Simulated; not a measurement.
Records of electronic-structure calculations.

**(BP)1(AlN)3 [001] superlattice, started as zinc blende: from the cell to its phonons**

It takes space group Pmm2 (No. 25, orthorhombic). The conventional cell has a = 3.025 Å, b = 3.160 Å, c = 9.128 Å, α = 90.00°, β = 90.00°, γ = 90.00°. Al has 2 N at 1.88 Å and 2 P at 2.31 Å nearest. Al has 4 N at 1.89 to 1.91 Å nearest. Nearest to Al lie 4 N at 1.89 to 1.90 Å. B has 2 N at 1.73 Å and 2 P at 1.95 Å nearest. Nearest to N lie 4 Al at 1.88 to 1.89 Å. Nearest to N lie 4 Al at 1.89 to 1.91 Å. Farther neighbours and most contacts between anions are not listed.

```xyz
8
Lattice="2.2347 2.2347 0.0000 -2.1393 2.1393 0.0000 0.0000 0.0000 9.1284" Properties=species:S:1:pos:R:3 pbc="T T T"
Al    0.0477    2.1870    2.5549
Al    0.0000    0.0000    4.7093
Al    0.0477    2.1870    6.9007
B     0.0000    0.0000   -0.3324
N    -1.0696    1.0696    3.5806
N    -1.0220    3.2566    5.7739
N    -1.0696    1.0696    7.9535
P    -1.0220    3.2566    0.8092
```

| Quantity | Value |
| --- | --- |
| method | DFT PBEsol, scalar-relativistic, plane waves, PAW |
| program | unnamed code |
| settings of one run | cutoff 420 eV, 12×12×4 k-mesh, Methfessel-Paxton occupations, smearing width 0.15 eV |
| cost | 4 runs, 2.5 min in all on 8 threads of Arm Neoverse V2, shared host (the runs of this entry) |
| notes | The structure was built from a prototype and need not be the compound’s stable phase. With no gap, or one that is small against the smearing, the frequencies hang on the k mesh and the smearing, most of all near Kohn anomalies. The starting cell was built on a prototype and not taken from a measurement, so the phase need not exist. These are harmonic frequencies at zero temperature: anharmonic shifts, linewidths and thermal expansion are left out. |
| space group after relaxation (within 0.01 Å) | Pmm2 |
| volume per atom | 10.9 Å³ |
| electronic character | no gap on this mesh |
| highest optical mode at the zone centre (no LO-TO term) | 819 cm⁻¹ |
| lowest optical zone-centre mode | 88.0 cm⁻¹ |
| imaginary modes at Γ (the only wavevector solved) | none |

The structure is stable against zone-centre distortions, since no mode there is imaginary; runs at other wavevectors are not part of this account. The optical modes at Γ span 88 to 819 cm⁻¹.

[Logs are printed without paths, hosts, clocks, repeated set-up lines and the standing remarks that a program may print on its own settings, such as how far it seeks lower states.]

[Hosts, paths, dates, database ids (printed as entryN), source tags and the programs' standing remarks are cut or masked in the printed files.]
